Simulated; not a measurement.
## From PBE to G0W0: GeH (chair monolayer)

Wanted: the fundamental gap of GeH (chair monolayer) with a many-body correction, and what it costs.

Method: PBE, then G0W0 on it, plane waves, PAW.

### 1. Set-up

The cell holds 4 atoms: 2 Ge and 2 H. Its edges and angles: a = 4.090 Å, b = 4.090 Å, c = 34.900 Å, α = 90.0°, β = 90.0°, γ = 120.0°. Vacuum lies along c.

The start is a generated structure, not a measured one. The Coulomb interaction is cut off across the vacuum.

### 2. Relaxing the structure

Gaps follow bond lengths, so the structure is brought to rest first.

This step: DFT, PBE-D3(BJ), plane waves, PAW; PAW set soft_1.

The input, input.yaml:

```yaml
crystal:
  lattice:
    - [4.09, 0.0, 0.0]
    - [-2.045, 3.5420439015, 0.0]
    - [0.0, 0.0, 34.9]
  atoms:
    - { symbol: Ge, position: [0.3333333333, 0.6666666667, 0.5106017192] }
    - { symbol: Ge, position: [0.6666666667, 0.3333333333, 0.4893982808] }
    - { symbol: H, position: [0.3333333333, 0.6666666667, 0.5553008596] }
    - { symbol: H, position: [0.6666666667, 0.3333333333, 0.4446991404] }
  periodic: [true, true, false]
kpoints:
  mp_grid: { grid: [6, 6, 1] }
hamiltonian:
  xc: pbe
  dispersion: d3bj
  pseudopotentials: { kind: paw, paw: { folder: soft_1 } }
scf:
  occupations: { method: fermi_dirac, width: 0.02 }
relax:
  f_tol: 0.01
  max_steps: 100
  cell: {}
```

Launch:

```
$ dft run input.yaml --threads 4 --pin off --max-ram 17510MiB --backend cpu --events-out ev --progress --plain --runs-dir out
```

Numbers of over 12 decimals in the logs are rounded to 6 here.

What it wrote:

```text
Engine: dft, x86_64-unknown-linux-gnu
Pseudopotentials: kind: paw
Pseudopotential: Ge, paw, valence charge 14, recommended cutoff 420 eV (normal), soft_1/Ge.paw
Pseudopotential: H, paw, valence charge 1, recommended cutoff 420 eV (normal), soft_1/H.paw
Functional definition: PBE
  parameter kappa = 0.804
  parameter beta = 0.066725
  exchange = pbe_x(kappa = kappa, mu = beta*pi^2/3)
  correlation = pbe_c(beta = beta)
Crystal: 4 atoms, lattice volume = 505.595 Å³
Basis set: ecut = 420 eV, 9825 PW (Γ), exchange–correlation on 60×60×480 points (8 copies of the dense FFT grid, shifted against one another)
Bands: 19, of which v1, the nominal top of the filled ones, is band 15 counted from 1 (14 counted from 0)
Symmetry: 12 space group operations
Space group: P-3m1 (ITA 164), of the structure as read, at distance tolerance 8.0e-5 Å
k-points: 7 of 36
Non-local potential: Ge, projectors of the file, l = 0: 2, l = 1: 2, l = 2: 3, l = 3: 1
Non-local potential: H, projectors of the file, l = 0: 2, l = 1: 1
PAW form: soft (Blöchl's): semilocal exchange-correlation on the pseudo side does not see the compensation charge
PAW one-centre angular grid: Ge, 590 points (default); XC on 64 Gauss nodes
PAW one-centre angular grid: H, 110 points (default); XC on 64 Gauss nodes
Initial density: superposition of atomic densities (neutral atoms: chi_scale 0, normalization atom)
Initial wavefunctions: pseudopotential atomic-orbital guess
Functional: x = pbe(κ = 0.804, μ = 0.219515), c = pbe(β = 0.066725)
SCF iter   1: F=—  HF=-8622.140726 eV  |F-HF|=—  |Δ(HF+E_count)|=         —  Δρ=2.05e-2  dr2=1.79e0  ethr=3.10e-3  ⟨swp⟩=9.9  Hψ=828  notcnv=0
preconditioner: auto → Resta (q_TF=auto, 1.704 Å⁻¹)  ε∞=1.3  [insulator: Δε(μ)=1.002 eV  Ē_g=9.447 eV  σ=0.020 eV  W_gap=1.00  n_scr=18 (ndim 8)  ℏωp=5.2 eV  f_vac=0.813  D(μ)=0.00/eV (n_scr^D=0)  ε∞_Penn≈1.3  vacuum switching on, ρ_ref=6.5e-3 e/Å³]
SCF iter   2: F=—  HF=-8621.704361 eV  |F-HF|=—  |Δ(HF+E_count)|=   4.36e-1  Δρ=8.34e-3  dr2=3.12e-1  ethr=3.10e-3  ⟨swp⟩=3.0  Hψ=254  notcnv=0
SCF iter   3: F=—  HF=-8621.628880 eV  |F-HF|=—  |Δ(HF+E_count)|=   7.55e-2  Δρ=1.11e-3  dr2=5.30e-3  ethr=1.04e-3  ⟨swp⟩=3.9  Hψ=233  notcnv=0
SCF iter   4: F=—  HF=-8621.627237 eV  |F-HF|=—  |Δ(HF+E_count)|=   1.64e-3  Δρ=4.03e-4  dr2=3.29e-4  ethr=1.77e-5  ⟨swp⟩=4.0  Hψ=306  notcnv=0
SCF iter   5: F=—  HF=-8621.627464 eV  |F-HF|=—  |Δ(HF+E_count)|=   2.27e-4  Δρ=7.39e-5  dr2=2.26e-5  ethr=1.10e-6  ⟨swp⟩=2.3  Hψ=262  notcnv=0
SCF iter   6: F=—  HF=-8621.627440 eV  |F-HF|=—  |Δ(HF+E_count)|=   2.35e-5  Δρ=2.17e-5  dr2=1.48e-6  ethr=7.52e-8  ⟨swp⟩=2.9  Hψ=251  notcnv=0
SCF iter   7: F=-8621.627442 eV  HF=-8621.627442 eV  |F-HF|=8.87e-8  |Δ(HF+E_count)|=   1.40e-6  Δρ=2.76e-6  dr2=5.29e-8  ethr=3.33e-10  ⟨swp⟩=6.3  Hψ=592  notcnv=0
SCF 1 converged in 7 iterations: F = -8621.627442 eV  dr2 = 5.29e-8
  greatest PAW one-centre occupation: 0.998 electrons in one spin orbital (limit 2), on the Ge atom at site 1 (counted from 0), in its partial waves of l = 2
relax step   1: F+E_penalty+E_count = -8621.62744169 eV  Δ(F+E_penalty+E_count) = +0.000e0 eV  max|allowed force component| = 1.338e-1 eV/Å  Δτ_max = 0.0000 Å  P = -0.735 N/m  Ω = 505.595 Å³  fix = [c, alpha, beta]  reactions: c -0.000 N/m  (7 SCF iters, dr2 threshold 1.00e-7 eV, accepted)
[...]
relax step   2: F+E_penalty+E_count = -8621.63444527 eV  Δ(F+E_penalty+E_count) = -7.004e-3 eV  max|allowed force component| = 6.224e-2 eV/Å  Δτ_max = 0.0147 Å  P = -0.344 N/m  Ω = 500.499 Å³  energy of the carried Pulay correction = +3.044e-4 eV  fix = [c, alpha, beta]  reactions: c -0.000 N/m  (5 SCF iters, dr2 threshold 4.00e-7 eV, accepted)
[...]
relax step   3: F+E_penalty+E_count = -8621.63713138 eV  Δ(F+E_penalty+E_count) = -2.686e-3 eV  max|allowed force component| = 2.030e-2 eV/Å  Δτ_max = 0.0070 Å  P = -0.025 N/m  Ω = 494.553 Å³  energy of the carried Pulay correction = +6.635e-4 eV  fix = [c, alpha, beta]  reactions: c -0.000 N/m  (5 SCF iters, dr2 threshold 2.42e-7 eV, accepted)
[...]
relax step   4: F+E_penalty+E_count = -8621.63720520 eV  Δ(F+E_penalty+E_count) = -7.382e-5 eV  max|allowed force component| = 4.466e-3 eV/Å  Δτ_max = 0.0019 Å  P = -0.003 N/m  Ω = 494.082 Å³  energy of the carried Pulay correction = +6.921e-4 eV  fix = [c, alpha, beta]  reactions: c -0.000 N/m  (4 SCF iters, dr2 threshold 2.58e-8 eV, accepted)
[...]
relax step   5: F+E_penalty+E_count = -8621.63653549 eV  Δ(F+E_penalty+E_count) = +6.697e-4 eV  max|allowed force component| = 4.957e-3 eV/Å  Δτ_max = 0.0000 Å  P = -0.007 N/m  Ω = 494.082 Å³  fix = [c, alpha, beta]  reactions: c -0.000 N/m  stress off target by 7.25e-3 N/m on what of the cell is left free  SCF on the basis re-selected at this cell (its energy is not comparable with the rows above)  (5 SCF iters)
basis re-selected at this cell: Δ(F+E_penalty+E_count) = +6.697e-4 eV, ΔP = -0.005 N/m vs the last step (what re-selecting the basis moved, of the pressure what is left beyond the Pulay correction that the steps carried, after the strain that the cell walked since its last selection, with what the two solves' SCF thresholds leave and, on support functions, any second-order correction that the steps lacked; it is no m [...]
SCF converged after 5 iterations
Free energy (F): -8621.636535 eV
Harris-Foulkes:  -8621.636535 eV  (|F-HF|=7.64e-11)
Internal energy: -8621.636535 eV  (E = F + TS)
E sigma→0 (E₀):  -8621.636535 eV
Fermi energy:    -4.325533 eV
--- Per-component energies (eV) ---
  E_band       = -673.025703
  E_kinetic    = 210.767267
  E_local      = -49831.130571  (includes V_loc(G=0)·N_el)
  E_nonlocal   = 438.344001
  E_hartree    = 24624.221419
  E_xc         = -159.686562
  E_vxc        = -151.308493  (∫ρ·V_xc dr)
  E_paw        = -4029.904309  (= ΣΔE_a)
  E_vpaw       = -588.139211  (= ΣTr[D̂ρ^β])
  E_aug_tail   = -0.001844  (compensation charges beyond the density's cutoff)
  E_ewald      = 20126.090355
  E_disp       = -0.336291  (pairwise vdW)
  E_smearing   = -0.000000  (= −TS)
  E_closure    = -0.000000  (closes the sum)
  Σ components = -8621.636535   (vs F -8621.636535, Δ=0.00e0)
--- Forces (eV/Å), atoms counted from 1 ---
  atom   1  Ge     0.00000000    -0.00000000    -0.00431225
  atom   2  Ge    -0.00000000     0.00000000     0.00431225
  atom   3  H     -0.00000000     0.00000000     0.00495675
  atom   4  H      0.00000000    -0.00000000    -0.00495675
  max |Σ_I F_I| component: 8.67e-19 eV/Å
--- 2D stress c σ (N/m, compression-positive) ---
       -0.007252       0.000000      -0.000000
        0.000000      -0.007252      -0.000000
       -0.000000      -0.000000      -0.000000
  P = ½ c Tr σ = -0.0073 N/m
--- Relaxed structure (4 steps of the walk, 4 accepted, 1 SCFs on fresh bases) ---
  F+E_penalty+E_count = -8621.63653549 eV   max|allowed force component| = 4.957e-3 eV/Å   (the final SCF, on the basis selected at the relaxed cell)
  cell:  # Å, volume = 494.0820 Å³
    - [4.043165, 0, 0]
    - [-2.021583, 3.501484, 0]
    - [0, 0, 34.9]
  atoms:
    - { symbol: Ge, position: [0.333333, 0.666667, 0.510622] }
    - { symbol: Ge, position: [0.666667, 0.333333, 0.489378] }
    - { symbol: H, position: [0.333333, 0.666667, 0.555022] }
    - { symbol: H, position: [0.666667, 0.333333, 0.444978] }
```

The job ended after 2.5 s (4 threads of AMD EPYC 9R45, shared host; peak memory 0.77 GiB).

Relaxation path:

```tsv
step	energy less that of the first step (eV)	largest force component (eV/Å)	volume (Å³)
1	0.0000	0.1338	505.59
2	-0.0070	0.0622	500.50
3	-0.0097	0.0203	494.55
4	-0.0098	0.0045	494.08
5*	-0.0091	0.0050	494.08
```

Relaxation steps marked * repeat the geometry before them on a plane-wave basis chosen anew for their cell, so energy and pressure can jump there.

The run keeps the 12 symmetry operations that it works with, so distortions that break them were not tested.

```tsv
cell as run	before	after	change
a (Å)	4.090	4.043	-1.1 %
b (Å)	4.090	4.043	-1.1 %
```

### 3. Bands along the symmetry lines

The cheap functional maps the bands first; the places of the edges decide which points the dearer methods must see.

This step: DFT, PBE, plane waves, PAW; PAW set soft_1.

The cell differs from the one that the last finished run ended in (c 34.900 → 30.900 Å).

The input, input.yaml:

```yaml
crystal:
  lattice:
    - [4.0431653159, 0.0, 0.0]
    - [-2.0215826579, 3.5014838753, 0.0]
    - [0.0, 0.0, 30.9]
  atoms:
    - { symbol: Ge, position: [0.3333333333, 0.6666666667, 0.5119965638] }
    - { symbol: Ge, position: [0.6666666667, 0.3333333333, 0.4880034362] }
    - { symbol: H, position: [0.3333333333, 0.6666666667, 0.5621445793] }
    - { symbol: H, position: [0.6666666667, 0.3333333333, 0.4378554207] }
  periodic: [true, true, false]
kpoints:
  mp_grid: { grid: [6, 6, 1] }
  band_path:
    path:
      - [0, 0, 0]
      - [0.5, 0, 0]
      - [0.3333333333333, 0.3333333333333, 0]
      - [0, 0, 0]
    npoints: 10
hamiltonian:
  xc: pbe
  pseudopotentials: { kind: paw, paw: { folder: soft_1 } }
scf:
  occupations: { method: fermi_dirac, width: 0.02 }
  n_extra_bands: 5
output:
  eigenvalues: true
  forces: true
  stress: true
  write_density: true
  write_potential: true
  elf: true
  volumetric_format: npy
```

What it wrote:

```text
[...]
Crystal: 4 atoms, lattice volume = 437.454 Å³
Basis set: ecut = 420 eV, 8575 PW (Γ), exchange–correlation on 60×60×432 points (8 copies of the dense FFT grid, shifted against one another)
Bands: 20, of which v1, the nominal top of the filled ones, is band 15 counted from 1 (14 counted from 0)
Symmetry: 12 space group operations
[...]
k-points: 7 of 36
[...]
SCF iter   1: F=—  HF=-8621.824681 eV  |F-HF|=—  |Δ(HF+E_count)|=         —  Δρ=2.22e-2  dr2=1.83e0  ethr=3.10e-3  ⟨swp⟩=10.4  Hψ=934  notcnv=0
[...]
SCF iter   7: F=-8621.300256 eV  HF=-8621.300256 eV  |F-HF|=7.93e-9  |Δ(HF+E_count)|=   4.59e-7  Δρ=3.49e-6  dr2=3.70e-8  ethr=3.33e-10  ⟨swp⟩=21.7  Hψ=1534  notcnv=0
SCF 1 converged in 7 iterations: F = -8621.300256 eV  dr2 = 3.70e-8
[...]
NSCF: frozen V_eff on 31 k-points
WARN: The output density's exchange-correlation potential varies sharply where the density is thin. Do not read a vacuum level from v_tot or v_xc, or from such a field of the output density. On a cell that repeats whose density bears no net charge and no dipole along the vacuum's axis use v_es (v_loc + v_h of the components); under efield.dipole_correction with no amplitude use v_es + v_field, which holds any externa [...]
SCF converged after 7 iterations
Free energy (F): -8621.300256 eV
[...]
Internal energy: -8621.300256 eV  (E = F + TS)
E sigma→0 (E₀):  -8621.300256 eV
Fermi energy:    -4.325509 eV
[...]
--- Forces (eV/Å), atoms counted from 1 ---
  atom   1  Ge    -0.00000000     0.00000000     0.00745125
  atom   2  Ge     0.00000000    -0.00000000    -0.00745125
  atom   3  H      0.00000000     0.00000000     0.01759080
  atom   4  H     -0.00000000    -0.00000000    -0.01759080
  max |Σ_I F_I| component: 9.25e-18 eV/Å
--- 2D stress c σ (N/m, compression-positive) ---
        0.410945       0.000000       0.000000
        0.000000       0.410945       0.000000
        0.000000       0.000000       0.000000
  P = ½ c Tr σ = 0.4109 N/m
--- Band table (eV; the first three rows and the last of 7) ---
  k-point 0: bands = [... 11 lower, -11.1265, -7.3873, -4.8845, -4.8845, -3.7804, -1.1088 (-1.1088°), -0.7353, -0.7353, ... 1 higher]
  k-point 1: bands = [... 11 lower, -11.1720, -7.4174, -6.8983, -5.4042, -2.4412, -0.8710 (-0.8710°), -0.7338 (-0.7338°), 0.0902, ... 1 higher]
  k-point 2: bands = [... 11 lower, -11.7382, -8.3361, -7.5320, -6.1237, -2.7966, -0.6773, -0.2744 (-0.2743°), 0.7173, ... 1 higher]
  k-point 6: bands = [... 11 lower, -13.3103, -8.1393, -7.9512, -7.9512, -0.5610, -0.3289, -0.3289, 1.9616, ... 1 higher]
  ° read free of the cell's end (the report's vacuum.weakly_bound_levels)
```

Run time: 1.2 s. Hardware: 4 threads; peak memory 0.73 GiB.

This step gave:

```
filled bands                    : 15
gap                             : 1.104 eV
valence top at                  : Γ
conduction bottom at            : Γ
least direct gap                : 1.104 eV
cell height                     : 30.90 Å
thickness between outer atoms   : 3.841 Å
ionisation potential (top face) : 4.884 eV
electron affinity (top face)    : 3.780 eV
```

The gap is direct, at Γ.

Electronic bands along the path, in eV, zero at the top of the highest nominally filled band:

```tsv
point	band 12	band 13	band 14	band 15	band 16	band 17	band 18	band 19
Γ	-6.24	-2.50	0.00	0.00	1.10	3.78	4.15	4.15
halfway	-6.46	-2.95	-2.55	-0.91	2.29	4.29	4.45	5.50
M	-7.71	-3.64	-2.81	-1.52	1.96	3.78	4.70	6.62
halfway	-7.85	-3.50	-2.87	-2.46	3.60	3.96	4.88	5.31
K	-8.43	-3.25	-3.07	-3.07	4.32	4.56	4.56	6.85
halfway	-6.59	-3.06	-2.65	-1.58	3.75	3.79	4.45	5.32
Γ	-6.24	-2.50	0.00	0.00	1.10	3.78	4.15	4.15
```

The electronic bands as a text plot (rows in eV, shown from -8.0 to 4.4 only):

```
    4.1 |+++++++++++++++++        ++++++++++++++++++  +++++++++++
    3.6 |+++++            ++++++++ +                +++++++++++++
    3.1 |                         +                   +++++
    2.6 |     ++++              ++
    2.1 |   ++    ++++++++++++++                           ++
    1.5 | ++                                                 +++
    1.0 |+                                                      +
    0.5 |
    0.0 |*****                                               ****
   -0.5 | **  ****                                       *******
   -1.0 |   **    ******                              ***
   -1.5 |     **        ********                    **     **
   -2.1 |                       ***               **     **
   -2.6 |************************* **        ********************
   -3.1 |         ****            ********************
   -3.6 |             ****************
   -4.1 |
   -4.6 |
   -5.2 |
   -5.7 |
   -6.2 |*********                                    ***********
   -6.7 |         ******                          ****
   -7.2 |               **                     ***
   -7.7 |                 ***********        **
         Γ                   M           K                      Γ
```

Valence density in the ca plane at fractional y = 0.333, with atoms of Ge and H within 0.2 Å of it. It is the smooth field of the valence electrons, not physical close to the nuclei.

Values in units of 1e0 e/Å³, 6 rows by 16 columns, each cell a mean:
```
0.0 0.0 0.0 0.0 0.0 0.0 0.0 0.1 0.4 0.5 0.1 0.0 0.0 0.0 0.0 0.0
0.0 0.0 0.0 0.0 0.0 0.0 0.1 0.8 7.5 9.0 0.1 0.0 0.0 0.0 0.0 0.0
0.0 0.0 0.0 0.0 0.0 0.0 0.1 0.5 4.0 4.8 0.1 0.0 0.0 0.0 0.0 0.0
0.0 0.0 0.0 0.0 0.0 0.0 0.0 0.1 0.2 0.3 0.1 0.0 0.0 0.0 0.0 0.0
0.0 0.0 0.0 0.0 0.0 0.0 0.0 0.0 0.1 0.2 0.1 0.0 0.0 0.0 0.0 0.0
0.0 0.0 0.0 0.0 0.0 0.0 0.0 0.0 0.1 0.2 0.1 0.0 0.0 0.0 0.0 0.0
```
Columns run along c (16.0 Å, from fractional 0.20 to 0.72 of the cell), rows up along a (4.0 Å). Atoms in or near the plane, at fractional coordinates: Ge at (0.49, 0.67), H at (0.44, 0.67).

Electrostatic potential energy in the ca plane at fractional y = 0.333, with atoms of Ge and H within 0.2 Å of it. With pseudopotentials it is smooth inside the atoms' cores, unlike the true potential.

Values in eV, 6 rows by 16 columns, each cell a mean:
```
  0   0   0   0   0   0   0  -2 -11 -12  -2   0   0   0   0   0
  0   0   0   0   0   0  -1 -16 -21 -22  -4   0   0   0   0   0
  0   0   0   0   0   0  -1 -11 -20 -21  -3   0   0   0   0   0
  0   0   0   0   0   0   0  -1  -7  -8  -2   0   0   0   0   0
  0   0   0   0   0   0   0   0  -2  -6  -4  -1   0   0   0   0
  0   0   0   0   0   0   0  -1  -2  -5  -3  -1   0   0   0   0
```
Columns run along c (16.0 Å, from fractional 0.20 to 0.72 of the cell; values clipped at the 3rd and 97th percentile), rows up along a (4.0 Å). Atoms in or near the plane, at fractional coordinates: Ge at (0.49, 0.67), H at (0.44, 0.67).

(Continued in part 2 of 2.)

[Paths, hosts, dates, memory and timing lines, banners, echoed tables and standing remarks are left out of the program output.]

[Logs are printed without paths, hosts, clocks, repeated set-up lines and the standing remarks that a program may print on its own settings, such as how far it seeks lower states.]

[Runs of the session that timed out or met a known fault of the program may be left out.]

[Cells called generated may have been cut or substituted from an entry of the Crystallography Open Database or the Materials Project.]

[Hosts, paths, dates, database ids (printed as entryN), source tags and the programs' standing remarks are cut or masked in the printed files.]
